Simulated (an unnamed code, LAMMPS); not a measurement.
# Forces in glassy nearly rigid 56SnO2-44SiO2 (mol %) at 1800 K (855 atoms) up the ladder of functionals, part 3 of 3

What does exact exchange change in glassy nearly rigid 56SnO2-44SiO2 (mol %) at 1800 K (855 atoms)?

unnamed code; Kohn-Sham DFT, PBE, PAW (set soft_1), plane waves.

The cell: 160 Sn, 125 Si and 570 O. The network of bonds at the start is that of the classical potential that made the cell. Sampling is at Γ alone, for a cell whose shortest periodic width is 23 Å.

So far. Step 6 (Functional HSE06, support functions): Forces differ from the reference by 257 meV/Å r.m.s., 11 % of their size; the pressure by -6.8 GPa. It took 2 min and 21 cycles; the reference's time can't be set against it, since the two runs asked for unlike analyses. Step 7 (Functional PBEsol): Forces differ from the reference by 83 meV/Å r.m.s., 3.6 % of their size; the pressure by -3.8 GPa.

## (9) The reference in detail (continued)

The levels nearest the highest filled one (over half full), pooled over k-points and spins:

```
level less the highest filled one (eV)  occupation
                                -0.139        1.78
                                -0.113        1.75
                               -0.0806        1.70
                               -0.0656        1.68
                               -0.0616        1.67
                                     0        1.54
                                 0.269        0.75
                                 0.417       0.376
                                 0.447        0.32
                                 0.491        0.25
                                 0.591        0.14
                                 0.671       0.085
```

Mean Löwdin charges: O -0.78, Si +1.67, Sn +1.76 e (they miss 0.79 % of the electrons, so they add up to more than the cell's charge).

## (10) Local order

These statistics describe the geometry on which the runs were made.

Density 4.29 g/cm³, 14.32 Å³ an atom.

Pair distribution functions g(r), in bins of 0.2 Å:

| r (Å) | total | O-O | O-Sn | O-Si | Sn-Sn | Sn-Si | Si-Si |
| --- | --- | --- | --- | --- | --- | --- | --- |
| 1.40 | 0.29 | 0.00 | 0.00 | 1.50 | 0.00 | 0.00 | 0.00 |
| 1.60 | 1.62 | 0.00 | 0.00 | 8.32 | 0.00 | 0.00 | 0.00 |
| 1.80 | 0.88 | 0.00 | 1.50 | 2.59 | 0.00 | 0.00 | 0.00 |
| 2.00 | 1.37 | 0.00 | 5.28 | 0.27 | 0.00 | 0.00 | 0.00 |
| 2.20 | 0.71 | 0.04 | 2.69 | 0.08 | 0.00 | 0.00 | 0.00 |
| 2.40 | 0.48 | 0.70 | 0.62 | 0.06 | 0.00 | 0.00 | 0.00 |
| 2.60 | 1.07 | 2.23 | 0.32 | 0.03 | 0.00 | 0.00 | 0.00 |
| 2.80 | 1.10 | 2.24 | 0.26 | 0.09 | 0.10 | 0.09 | 0.62 |
| 3.00 | 0.91 | 1.60 | 0.26 | 0.21 | 0.38 | 0.32 | 2.74 |
| 3.20 | 0.90 | 1.20 | 0.30 | 0.53 | 1.67 | 1.41 | 2.77 |
| 3.40 | 0.92 | 0.83 | 0.48 | 0.90 | 1.87 | 2.98 | 1.14 |
| 3.60 | 0.90 | 0.76 | 0.68 | 1.03 | 2.03 | 2.13 | 0.23 |
| 3.80 | 1.01 | 0.74 | 0.92 | 1.56 | 2.71 | 0.87 | 0.47 |
| 4.00 | 1.08 | 0.77 | 1.19 | 1.69 | 1.58 | 0.59 | 0.93 |
| 4.20 | 1.06 | 0.75 | 1.31 | 1.61 | 0.87 | 0.55 | 1.09 |
| 4.40 | 1.12 | 0.78 | 1.66 | 1.38 | 0.56 | 0.68 | 1.57 |
| 4.60 | 1.04 | 0.85 | 1.55 | 0.94 | 0.56 | 0.92 | 1.35 |
| 4.80 | 1.03 | 1.03 | 1.25 | 0.81 | 0.61 | 0.96 | 1.22 |
| 5.00 | 1.06 | 1.23 | 1.03 | 0.80 | 0.70 | 1.03 | 1.22 |
| 5.20 | 1.04 | 1.29 | 0.80 | 0.80 | 0.84 | 0.97 | 1.15 |
| 5.40 | 1.01 | 1.18 | 0.80 | 0.89 | 0.89 | 1.07 | 1.00 |
| 5.60 | 0.96 | 1.10 | 0.76 | 0.80 | 1.29 | 1.06 | 0.97 |
| 5.80 | 0.96 | 1.03 | 0.81 | 0.95 | 1.05 | 1.17 | 0.71 |
| 6.00 | 0.95 | 0.96 | 0.86 | 0.96 | 1.27 | 1.09 | 0.95 |
| 6.20 | 0.96 | 0.92 | 0.91 | 1.09 | 1.02 | 1.11 | 0.60 |
| 6.40 | 0.97 | 0.90 | 0.99 | 1.14 | 1.01 | 0.92 | 0.78 |
| 6.60 | 0.98 | 0.93 | 1.04 | 1.08 | 0.87 | 0.89 | 0.76 |
| 6.80 | 1.00 | 0.92 | 1.10 | 1.09 | 0.94 | 0.95 | 1.08 |

Bonds by pair of elements; cutoffs follow the first minimum of g(r), held within bounds set by covalent radii, and pairs that aren't listed don't count as bonded:

| pair A-B | cutoff (Å) | bonds | mean length (Å) | spread (Å) | shortest (Å) | B about A | A about B |
| --- | --- | --- | --- | --- | --- | --- | --- |
| O-Sn | 2.73 | 843 | 2.10 | 0.192 | 1.7 | 1.48 | 5.27 |
| O-Si | 2.16 | 495 | 1.64 | 0.117 | 1.39 | 0.868 | 3.96 |
| Sn-Sn | 2.84 | 2 | 2.81 | 0.004 | 2.81 | 0.025 | 0.025 |

How many atoms have how many bonded neighbours:

| element | mean | 2 | 3 | 4 | 5 | 6 | 7 |
| --- | --- | --- | --- | --- | --- | --- | --- |
| O | 2.35 | 376 | 190 | 4 | 0 | 0 | 0 |
| Si | 3.96 | 0 | 6 | 118 | 1 | 0 | 0 |
| Sn | 5.29 | 0 | 0 | 15 | 86 | 56 | 3 |

Oxygen atoms by the number of network formers (Si, P, Ge, B, Al, As, Ga) bound to them:

| network formers bound to O | O atoms | per cent |
| --- | --- | --- |
| 0 | 186 | 32.6 |
| 1 | 273 | 47.9 |
| 2 | 111 | 19.5 |

Network units: each former by its oxygen neighbours and how many of them bridge to another former:

| former | O neighbours | bridging O | atoms |
| --- | --- | --- | --- |
| Si | 3 | 0 | 2 |
| Si | 3 | 1 | 3 |
| Si | 3 | 2 | 1 |
| Si | 4 | 0 | 12 |
| Si | 4 | 1 | 38 |
| Si | 4 | 2 | 34 |
| Si | 4 | 3 | 26 |
| Si | 4 | 4 | 8 |
| Si | 5 | 1 | 1 |

For some of the pairs, g(r) has its first main peak near 2.7 Å (O-O), 2.0 Å (O-Sn), 1.6 Å (O-Si), 3.8 Å (Sn-Sn), 3.4 Å (Sn-Si) and 3.1 Å (Si-Si). Counting bonds as in the table, 66 % of O atoms have 2, 94 % of Si atoms have 4 and 54 % of Sn atoms have 5 bonded neighbours. Counting bonds to Si alone, not to Sn, 20 % of the oxygens join two of these atoms and 48 % one; 33 % join none. The commonest Si unit has 4 oxygens, 1 of them shared with other formers (38 of 125 atoms).

A closer look about O540, which bears the longest force: 10 atoms, nearest first, numbered in the order of the input, with positions taken from that point.

| atom | x | y | z | distance (Å) | bonds | Löwdin charge (e) | Fx | Fy | Fz (eV/Å) |
| --- | --- | --- | --- | --- | --- | --- | --- | --- | --- |
| O540 | 0.00 | 0.00 | 0.00 | 0.00 | 2 | -0.79 | 6.81 | 9.45 | 8.02 |
| Si272 | -0.63 | -0.98 | -0.79 | 1.41 | 4 | 1.67 | -6.19 | -7.39 | -3.46 |
| Sn103 | 1.10 | 0.07 | 1.91 | 2.20 | 5 | 1.76 | -2.84 | 0.39 | -1.84 |
| O816 | -0.19 | -2.40 | -0.16 | 2.41 | 2 | -0.80 | -1.38 | -0.75 | -0.83 |
| O532 | -2.47 | -0.34 | -0.55 | 2.56 | 3 | -0.74 | 1.74 | 0.60 | -0.87 |
| O479 | -0.47 | -1.03 | -2.36 | 2.62 | 2 | -0.75 | -0.30 | -0.54 | -0.16 |
| O734 | 0.30 | 1.95 | 2.14 | 2.92 | 2 | -0.78 | -0.13 | 0.00 | -0.01 |
| O371 | 0.17 | -1.67 | 2.64 | 3.13 | 3 | -0.79 | -0.54 | 3.13 | 0.03 |
| O783 | 2.33 | -1.99 | 1.03 | 3.23 | 3 | -0.78 | -1.63 | 0.54 | 1.83 |
| O348 | 0.32 | 2.64 | -1.91 | 3.27 | 2 | -0.76 | -0.63 | 0.29 | 0.62 |

The column of bonds counts only the pairs O-Sn within 2.73 Å, O-Si within 2.16 Å, Sn-Sn within 2.84 Å; other neighbours, such as metal atoms beside each other in a compound, aren't counted, and periodic images can show an atom twice.

## (11) What came out

```json
{
  "free energy per atom": "-1598.6009 eV/atom",
  "pressure": "4.391 GPa",
  "r.m.s. force component": "2.344 eV/Å",
  "wall time of the 5 DFT runs": "5.5 min"
}
```

**Reading.** Changes of model move the forces as follows: functional PBEsol (3.6 %), functional r2SCAN (500 eV) (6.6 %), functional LDA (7.9 %) and functional HSE06, support functions (11 %).

Levels near the Fermi energy are neither full nor empty under the smearing, so no gap is quoted. Counting bonds as in the table, 66 % of O atoms have 2, 94 % of Si atoms have 4 and 54 % of Sn atoms have 5 bonded neighbours.

Caveats: The force components of 2.3 eV/Å r.m.s. come partly from thermal motion and partly from the difference between the classical potential and DFT. The pressure of 4.4 GPa is that of one thermal frame, in which the classical model's bond lengths enter as well as the volume, without the kinetic term.

Measured cost of this study's runs, whether or not they are used above (Si25Sn32O114, 855 atoms), on shared hosts:

| program | run | level | k-mesh | cutoff | hardware | wall time |
| --- | --- | --- | --- | --- | --- | --- |
| unnamed code | SCF and DOS | PBE | 1×1×1 | 420 eV | 1 × NVIDIA GB200 with 32 threads of Arm Neoverse V2 | 48 s |
| unnamed code | SCF and DOS | r2SCAN | 1×1×1 | 500 eV | 1 × NVIDIA GB200 with 32 threads of Arm Neoverse V2 | 69 s |
| unnamed code | SCF and DOS | LDA | 1×1×1 | 420 eV | 1 × NVIDIA GB200 with 32 threads of Arm Neoverse V2 | 46 s |
| unnamed code | SCF and DOS | HSE06, medium-accuracy support functions | 1×1×1 | 464 eV | 1 × NVIDIA GB200 with 32 threads of Arm Neoverse V2 | 2 min |
| unnamed code | SCF and DOS | PBEsol | 1×1×1 | 420 eV | 1 × NVIDIA GB200 with 32 threads of Arm Neoverse V2 | 46 s |

[Logs are printed without paths, hosts, clocks, repeated set-up lines and the standing remarks that a program may print on its own settings, such as how far it seeks lower states.]

[Hosts, paths, dates, database ids (printed as entryN), source tags and the programs' standing remarks are cut or masked in the printed files.]
